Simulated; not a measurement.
# Lattice dynamics of CrTe2 monolayer (2H), part 2 of 3

Aim: the vibrations of CrTe2 monolayer (2H), their spectra, and whether the structure is stable.

DFT PBEsol, scalar-relativistic, plane waves, PAW; PAW set soft_1.

So far. Step 4 (Relaxing to small forces for the phonons): The largest force component left is 0.10 meV/Å, within the tolerances set.

## 5. Linear response at the zone centre

The zone centre comes first: it holds the modes that light can see, as far as symmetry allows. The response to a homogeneous field gives the Born charges and the dielectric tensor, and its change with displacement the Raman tensors.

Contents of input.yaml:

```yaml
crystal:
  lattice:
    - [3.4144139457, 0.0, 0.0]
    - [-1.7072069728, 2.956969216, 0.0]
    - [0.0, 0.0, 31.0]
  atoms:
    - { symbol: Cr, position: [0.3333333333, 0.6666666667, 0.3225806452] }
    - { symbol: Te, position: [0.6666666667, 0.3333333333, 0.3773638956] }
    - { symbol: Te, position: [0.6666666667, 0.3333333333, 0.2677973947] }
  periodic: [true, true, false]
kpoints:
  mp_grid: { grid: [12, 12, 1] }
hamiltonian:
  xc: pbesol
  pseudopotentials: { kind: paw, paw: { folder: soft_1 }, xc_functional: pbe }
scf:
  occupations: { method: fixed }
output:
  eigenvalues: true
phonons:
  method: dfpt
  dielectric: true
  raman: true
```

Command:

```bash
dft run input.yaml --threads 8 --pin off --max-ram 16384MiB --backend cpu --events-out ev --progress --plain --runs-dir out
```

Numbers of over 12 decimals in the logs are rounded to 6 here.

The log of the run:

```text
Warning: phonons.dielectric: true without phonons.rigid_motions: the static dielectric tensor ε⁰ will be withheld (ε∞, Z* and the rows of modes are given); for a crystal or a slab, whose only rigid motions are the translations, set phonons.rigid_motions: translations
Warning: crystal.symmetry: narrowed to the stabiliser of the run's FFT grids — unitary ops 12 → 6. A phonons.method: dfpt run fills in the rows of the dynamical matrix that it does not solve by its symmetry operations, which is exact only for operations that map its FFT grids onto themselves: filled in by any other, the frequencies could depend on the order in which like atoms are typed, or, by more than the grids' own error, on where the crystal sits among the grids' points. Excluded: 6 operations. The run can therefore solve more perturbations, solve them on more k-points, or both, and cost more. [rest of the remark cut]
[...]
Crystal: 3 atoms, lattice volume = 312.986 Å³
Basis set: ecut = 420 eV, 6115 PW (Γ), exchange–correlation on 48×48×432 points (8 copies of the dense FFT grid, shifted against one another)
Bands: 28, of which v1, the nominal top of the filled ones, is band 23 counted from 1 (22 counted from 0)
Symmetry: 12 space group operations
k-points: 43 of 144 (irreducible under 2 space group operations, time reversal used)
[...]
SCF iter   1: F=—  HF=-17154.536243 eV  |F-HF|=—  |Δ(HF+E_count)|=         —  Δρ=6.27e-2  dr2=1.37e1  ethr=3.10e-3  ⟨swp⟩=6.9  Hψ=5920  notcnv=0  defer=119
[...]
SCF iter  13: F=-17152.628774 eV  HF=-17152.628774 eV  |F-HF|=2.00e-10  |Δ(HF+E_count)|=   2.78e-9  Δρ=1.53e-7  dr2=8.92e-11  ethr=1.00e-12  ⟨swp⟩=27.6  Hψ=14988  notcnv=0
SCF 1 converged in 13 iterations: F = -17152.628774 eV  dr2 = 8.92e-11
[...]
DFPT response loops at Γ: preconditioner auto → none (the input reference at scf.mixing.eps_inf says where Resta's filter doesn't serve); β = 0.50; Broyden in place of MSR1
── the response to a field inside a basis, on 18×18×2 k-points: an SCF that follows is theirs, and a resumed run solves both again ──
Bands: 24, of which v1, the nominal top of the filled ones, is band 23 counted from 1 (22 counted from 0)
k-points: 171
[...]
Eigensolver: Dense (171 Hₖ)
SCF iter   1: F=—  HF=-17152.609560 eV  |F-HF|=—  |Δ(HF+E_count)|=         —  Δρ=6.61e-5  dr2=5.59e-6  ethr=1.00e-1
[...]
SCF iter   8: F=-17152.609563 eV  HF=-17152.609563 eV  |F-HF|=9.09e-11  |Δ(HF+E_count)|=  3.78e-10  Δρ=9.83e-8  dr2=1.61e-11  ethr=1.00e-12
SCF 1 converged in 8 iterations: F = -17152.609563 eV  dr2 = 1.61e-11
[...]
SCF converged after 13 iterations
Free energy (F): -17152.628774 eV
[...]
Internal energy: -17152.628774 eV  (E = F + TS)
E sigma→0 (E₀):  -17152.628774 eV
Fermi energy:    -4.859262 eV
[...]
--- Band table (eV; the first three rows and the last of 43) ---
  k-point 0: bands = [... 19 lower, -6.0943, -5.4928, -5.4928, -5.2130, -1.4764 (-1.4763°), -1.4764 (-1.4763°), -1.4566, -1.4566, ... 1 higher]
  k-point 1: bands = [... 19 lower, -6.0468, -5.5871, -5.5164, -5.2165, -2.1125, -2.0514, -1.7208 (-1.7208°), -1.5040, ... 1 higher]
  k-point 2: bands = [... 19 lower, -5.9124, -5.8331, -5.7235, -5.2668, -3.1392, -2.9267, -2.3183, -1.5727, ... 1 higher]
  k-point 42: bands = [... 19 lower, -7.8105, -7.6759, -6.0819, -5.0751, -4.0103, -3.7827, -3.4024, -2.0077, ... 1 higher]
  ° read free of the cell's end (the report's vacuum.weakly_bound_levels)
--- Phonons (Γ-DFPT): 6 representative perturbations + reference, on 43 of 144 k-points (Σ response iterations 25) ---
  ASR residual: 1.439e-4 → 0.000e0 eV/Å²; symmetrization residual: 1.558e-5 eV/Å²
  The last average, over the group as it would stand without the narrowing to the FFT grids, took up to 1.673e-6 eV/Å² of the zone centre's force constants
  ASR residual per site (eV/Å²): 1.36e-4 1.44e-4 1.43e-4
  Γ frequencies (cm⁻¹): 0.00 0.00 0.00 107.64 107.64 166.92 275.34 275.34 346.10
  ε∞ (high-frequency dielectric tensor):
        6.723768     0.000000     0.000000
        0.000000     6.723768     0.000000
        0.000000     0.000000     1.198892
  α∞ (the layer's polarisability for a field applied outside it; Å, Gaussian; ε∞ is over the cell's 31.000 Å):
       14.119973     0.000000     0.000000
        0.000000    14.119973     0.000000
        0.000000     0.000000     0.490647
  ε⁰ (static dielectric tensor): not given — the deck does not say what the cell's rigid motions are, and on a molecule in a box or a wire the rigid rotations would enter the sum over the modes at Γ. For a crystal or a slab, whose only rigid motions are the translations, set phonons.rigid_motions: translations.
  Born effective charges Z* (e; rows j = field, columns β = displacement):
    site 0:
        -4.21308   -0.00000    0.00000
        -0.00000   -4.21308    0.00000
         0.00000    0.00000   -0.15516
    site 1:
         2.10654    0.00000   -0.00000
         0.00000    2.10654   -0.00000
        -0.00000   -0.00000    0.07758
    site 2:
         2.10654    0.00000    0.00000
         0.00000    2.10654    0.00000
         0.00000    0.00000    0.07758
  Z* charge neutrality: 2.362e-3 e pre-enforcement
  solved inside a basis spanned on kpoints, on 18×18×2 k-points transformed towards the longest dipole: ε∞ is read to err by 2.6e-2, Z* by 1.8e-2 e (field_mesh: kpoints solves on kpoints); Z* is corrected for what the basis lacks
  Raman tensors (in the event stream and the table raman_tensors.tsv): an entry may err by 2.4e0 Å², one of the second-order susceptibility by 4.7e0 pm/V (basis, points and sum rule); their sum over the sites missed zero by 9.914e-4 Å² ahead of its enforcement
  optical modes at Γ without the LO–TO term, one row a degenerate level:
      ω (cm⁻¹)  modes    IR ((D/Å)²/amu)  static Raman (Å⁴/amu)  depolarisation
        107.64      2             0.0000                 0.2107           0.750
        166.92      1             0.0000               548.7318           0.119
        275.34      2            18.9608               194.0762           0.750
        346.10      1             0.0129                 0.0000               —
```

Elapsed: 13 min, on 8 threads of Arm Neoverse V1, shared host; peak memory 4.1 GiB.

In the SCF lines HF is the Harris–Foulkes energy and dr2 the Hartree energy of the density residual, in eV; the loop may stop once dr2 is under the threshold and the program's other checks hold. Hψ counts applications of the Hamiltonian.

Numbers from this step:

```
sum-rule residual before enforcement                    : 1.44e-4 eV/Å²
miss of the charge sum rule                             : 0.002362 e
estimated error of the dielectric tensor                : 0.02577
estimated error of the Born charges                     : 0.01849 e
point group                                             : -6m2
highest optical mode at the zone centre (no LO-TO term) : 346.1 cm⁻¹
lowest optical zone-centre mode                         : 107.6 cm⁻¹
largest Born charge (third of the trace)                : -2.860 e
```

Without the LO-TO term. Patterns of degenerate modes are one choice out of their space. The modes at Γ (shares of kinetic energy by element, %):

| mode | frequency (cm⁻¹) | symmetry | Cr % | Te % |
| --- | --- | --- | --- | --- |
| 1 | 0.0 | acoustic | 17 | 83 |
| 2 | 0.0 | acoustic | 17 | 83 |
| 3 | 0.0 | acoustic | 17 | 83 |
| 4 | 107.6 | E'' | 0 | 100 |
| 5 | 107.6 | E'' | 0 | 100 |
| 6 | 166.9 | A1' | 0 | 100 |
| 7 | 275.3 | E' | 83 | 17 |
| 8 | 275.3 | E' | 83 | 17 |
| 9 | 346.1 | A2'' | 83 | 17 |

Displacements in mode 5 (107.6 cm⁻¹), the largest set to 1:
```
Cr1  0.00  0.00  0.00
Te2 -0.61 -1.00  0.00
Te3  0.61  1.00  0.00
```

Displacements in mode 7 (275.3 cm⁻¹), the largest set to 1:
```
Cr1  0.00  1.00  0.00
Te2  0.00 -0.20  0.00
Te3  0.00 -0.20  0.00
```

High-frequency dielectric tensor, averaged over the cell of height 31.0 Å or as lengthened by the program, vacuum included. Tensor:

|  | x | y | z |
| --- | --- | --- | --- |
| x | 6.724 | 0 | 0 |
| y | 0 | 6.724 | 0 |
| z | 0 | 0 | 1.199 |

Born charge (rows field, columns displacement) (e), principal values of the symmetric part by kind of site:

| atom | atoms with these values | low | middle | high | mean |
| --- | --- | --- | --- | --- | --- |
| Cr1 | 1 | -4.21 | -4.21 | -0.16 | -2.86 |
| Te2 | 2 | 0.08 | 2.11 | 2.11 | 1.43 |

In full for Te2:

```
2.11 0.00 0.00
0.00 2.11 0.00
0.00 0.00 0.08
```

Transverse modes. Lines of the infrared spectrum (strongest = 100):

| position (cm⁻¹) | label | relative intensity |
| --- | --- | --- |
| 108 | E'' | 0.0 |
| 167 | A1' | 0.0 |
| 275 | E' | 100 |
| 346 | A2'' | 0.1 |

Activity x (w_L - w)^4 (n + 1)/w, 532 nm, 300 K; the tensors are static ones, while 532 nm light lies above the computed direct gap, where resonance would change the heights. Lines of the Raman spectrum (strongest = 100):

| position (cm⁻¹) | label | relative intensity |
| --- | --- | --- |
| 108 | E'' | 0.1 |
| 167 | A1' | 100 |
| 275 | E' | 16 |
| 346 | A2'' | 0.0 |

Before it was imposed, the acoustic sum rule was missed by 1.4e-4 eV/Å² and the charge sum rule by 0.0024 e. Small misses are needed for a sound result but don't prove that mesh and cutoff are converged. The lowest optical mode is real, 108 cm⁻¹.

## 6. Response at finite wavevector

Stability and thermal properties need the whole zone. Linear response on a 6×6×1 q mesh gives force constants as far as a supercell of that size would, and the tensors from the zone-centre run are typed in so that the long-range dipole term is interpolated apart.

input.yaml, the sections that differ from step 5:

```yaml
phonons:
  method: dfpt
  qmesh: [6, 6, 1]
  temperatures: { t_max: 1000, t_step: 50 }
  qpath:
    path:
      - [0.0, 0.0, 0.0]
      - [0.5, 0.0, 0.0]
      - [0.33333333, 0.33333333, 0.0]
      - [0.0, 0.0, 0.0]
    npoints: 10
  isolated: true
  non_analytic_term:
    high_frequency_dielectric_tensor: [[6.7238, 0.0, 0.0], [0.0, 6.7238, 0.0], [0.0, 0.0, 1.1989]]
    born_effective_charges:
      - { species: Cr, tensor: [[-4.2131, 0.0, 0.0], [0.0, -4.2131, 0.0], [0.0, 0.0, -0.1552]] }
      - { species: Te, tensor: [[2.1065, 0.0, 0.0], [0.0, 2.1065, 0.0], [0.0, 0.0, 0.0776]] }
      - { species: Te, tensor: [[2.1065, 0.0, 0.0], [0.0, 2.1065, 0.0], [0.0, 0.0, 0.0776]] }
    source: "zone-centre run at this cell"
# crystal, kpoints, hamiltonian, scf, output: as in step 5
```

The log of the run:

```text
Warning: phonons: the dynamical matrix that this run interpolates holds no multipole term above the dipole-dipole one, and a site of this crystal is no centre of inversion, so its interpolated transverse optical and acoustic branches and sound speeds can stay off near Gamma, and the density of states and the thermodynamics with them. What a run solves at a wave vector of phonons.qpoints, Gamma apart, where the deck admits one, is free of this, and under fd what a larger phonons.supercell samples
[...]
Crystal: 3 atoms, lattice volume = 312.986 Å³
Basis set: ecut = 420 eV, 6115 PW (Γ), exchange–correlation on 48×48×432 points (8 copies of the dense FFT grid, shifted against one another)
Bands: 28, of which v1, the nominal top of the filled ones, is band 23 counted from 1 (22 counted from 0)
Symmetry: 12 space group operations
k-points: 19 of 144 (irreducible under 6 space group operations, time reversal used)
[...]
SCF iter   1: F=—  HF=-17154.536599 eV  |F-HF|=—  |Δ(HF+E_count)|=         —  Δρ=6.27e-2  dr2=1.37e1  ethr=3.10e-3  ⟨swp⟩=7.0  Hψ=2609  notcnv=0  defer=53
[...]
SCF iter  15: F=-17152.628774 eV  HF=-17152.628774 eV  |F-HF|=2.91e-11  |Δ(HF+E_count)|=  4.73e-11  Δρ=1.20e-8  dr2=4.52e-13  ethr=1.00e-12  ⟨swp⟩=26.9  Hψ=5120  notcnv=0
SCF 1 converged in 15 iterations: F = -17152.628774 eV  dr2 = 4.52e-13
[...]
NSCF: frozen V_eff on 19 k-points
[...]
DFPT response loops at q = (0, 0, 0) (fractional): preconditioner auto → none (the input reference at scf.mixing.eps_inf says where Resta's filter doesn't serve); β = 0.50; Broyden in place of MSR1
[...]
SCF converged after 15 iterations
Free energy (F): -17152.628774 eV
[...]
Internal energy: -17152.628774 eV  (E = F + TS)
E sigma→0 (E₀):  -17152.628774 eV
Fermi energy:    -4.859249 eV
[...]
--- Band table (eV; the first three rows and the last of 19) ---
  k-point 0: bands = [... 19 lower, -6.0943, -5.4928, -5.4928, -5.2130, -1.4763 (-1.4763°), -1.4763 (-1.4763°), -1.4565, -1.4565, ... 1 higher]
  k-point 1: bands = [... 19 lower, -6.0468, -5.5871, -5.5164, -5.2165, -2.1125, -2.0514, -1.7207 (-1.7207°), -1.5040, ... 1 higher]
  k-point 2: bands = [... 19 lower, -5.9124, -5.8331, -5.7235, -5.2668, -3.1391, -2.9267, -2.3183, -1.5726, ... 1 higher]
  k-point 18: bands = [... 19 lower, -8.3475, -7.7632, -6.1795, -4.8592, -4.2715, -3.5978, -3.2808, -1.6354, ... 1 higher]
  ° read free of the cell's end (the report's vacuum.weakly_bound_levels)
--- Phonons (Γ-DFPT): 6 representative perturbations + reference (Σ response iterations 25) ---
  ASR residual: 5.023e-5 → 0.000e0 eV/Å²; symmetrization residual: 1.923e-5 eV/Å²
[...]
ASR residual per site (eV/Å²): 5.02e-5 3.71e-5 4.23e-5
  Γ frequencies (cm⁻¹): 0.00 0.00 0.00 107.64 107.64 166.92 275.34 275.34 346.10
--- Phonons (arbitrary-q DFPT): 7 irreducible q on the 6×6×1 mesh ---
  q = [0.0000, 0.0000, 0.0000] (star 1, of the zone-centre solve; hermiticity 2.02e-6, symmetrization 6.02e-11, taken by the last average 1.36e-7): -0.00 -0.00 -0.00 107.64 107.64 166.92 275.34 275.34 346.10
  q = [0.0000, 0.1667, 0.0000] (star 6, 9 solved perturbations on 78 of 144 k-point pairs; hermiticity 1.91e-6, symmetrization 1.41e-10, taken by the last average 4.96e-7): 29.42 42.23 71.51 112.02 126.47 159.82 276.60 289.69 335.50
[...]
q = [0.1667, 0.1667, 0.0000] (star 6, 6 solved perturbations in 666 linear systems a pass and spin channel, the states on 144 of 144 k-point pairs; hermiticity 1.68e-6, symmetrization 9.11e-11, taken by the last average 2.55e-7): 64.27 73.36 95.29 121.47 140.33 151.97 267.70 292.17 322.06
[...]
sum rule: each row above includes the acoustic sum rule's correction from the zone centre's row sums; it moved no ω² by more than (0.51 cm⁻¹)²
  mesh force constants: q→R imaginary residual 9.61e-19; ASR residual 5.023e-5 → 0.000e0 eV/Å²; symmetrization residual 1.066e-14 eV/Å²
  interpolated dispersion: 31 rows × 9 modes
  density of states and harmonic sums: on the 24×24×1 q-mesh, interpolated from the force constants of a 6×6×1 supercell (with the dipole–dipole term of supplied tensors)
  largest difference from the sums on the solved wave vectors: F 2.86e-2 eV, S 3.53e-5 and C_V 6.73e-6 eV/K
  zero-point energy: 0.095029 eV/cell   skipped modes (ω ≤ 0): 3   left out of the sums: 5.79e-4 of the cell's modes: C_V's classical limit lies that fraction below 3 k_B per atom; for a crystal, a wire or a layer, F and S can be off by more, and a phonons.interpolated_qmesh denser along its periods is the remedy for the sampling
```

Elapsed: 11 min, on 8 threads; peak memory 3.2 GiB; 88 min of CPU time.

This step gave:

* sum-rule residual before enforcement: 5.02e-5 eV/Å²
* lowest frequency on the path: 0 cm⁻¹
* highest frequency on the path or at a solved wavevector: 346.1 cm⁻¹
* mean frequency: 170.4 cm⁻¹
* lowest mode on the q mesh (acoustic modes at Γ apart): 29.42 cm⁻¹
* zero-point energy per atom: 31.68 meV
* heat capacity at 300 K: 23.28 J/(mol atoms K)
* vibrational entropy at 300 K: 35.00 J/(mol atoms K)
* edges of the widest gap between branches, on path and mesh: 166.9, 252.4 cm⁻¹

Frequencies (cm⁻¹) solved at each irreducible wavevector; negative means imaginary. Frequencies by wavevector, by row:

| q in reciprocal lattice units | star | mode 1 | mode 2 | mode 3 | mode 4 | mode 5 | mode 6 | mode 7 | mode 8 | mode 9 |
| --- | --- | --- | --- | --- | --- | --- | --- | --- | --- | --- |
| 0 0 0 | 1 | 0 | 0 | 0 | 107.6 | 107.6 | 166.9 | 275.3 | 275.3 | 346.1 |
| 0 0.1667 0 | 6 | 29.4 | 42.2 | 71.5 | 112 | 126.5 | 159.8 | 276.6 | 289.7 | 335.5 |
| 0 0.3333 0 | 6 | 71.4 | 79.5 | 108.9 | 120.1 | 144.5 | 153 | 272.6 | 283.7 | 317.7 |
| 0 -0.5 0 | 3 | 81.2 | 105.8 | 107.5 | 123.7 | 145.5 | 159.7 | 268.4 | 281.7 | 307.9 |
| 0.1667 0.1667 0 | 6 | 64.3 | 73.4 | 95.3 | 121.5 | 140.3 | 152 | 267.7 | 292.2 | 322.1 |
| 0.1667 0.3333 0 | 12 | 79.8 | 98.8 | 102.5 | 132.2 | 144 | 153.5 | 258.3 | 294.6 | 307 |
| 0.3333 0.3333 0 | 2 | 56.4 | 108.5 | 119 | 136.1 | 144.4 | 145.3 | 252.4 | 300.7 | 301 |

(Part 2 of 3 ends here.)

[Logs are printed without paths, hosts, clocks, repeated set-up lines and the standing remarks that a program may print on its own settings, such as how far it seeks lower states.]

[Hosts, paths, dates, database ids (printed as entryN), source tags and the programs' standing remarks are cut or masked in the printed files.]
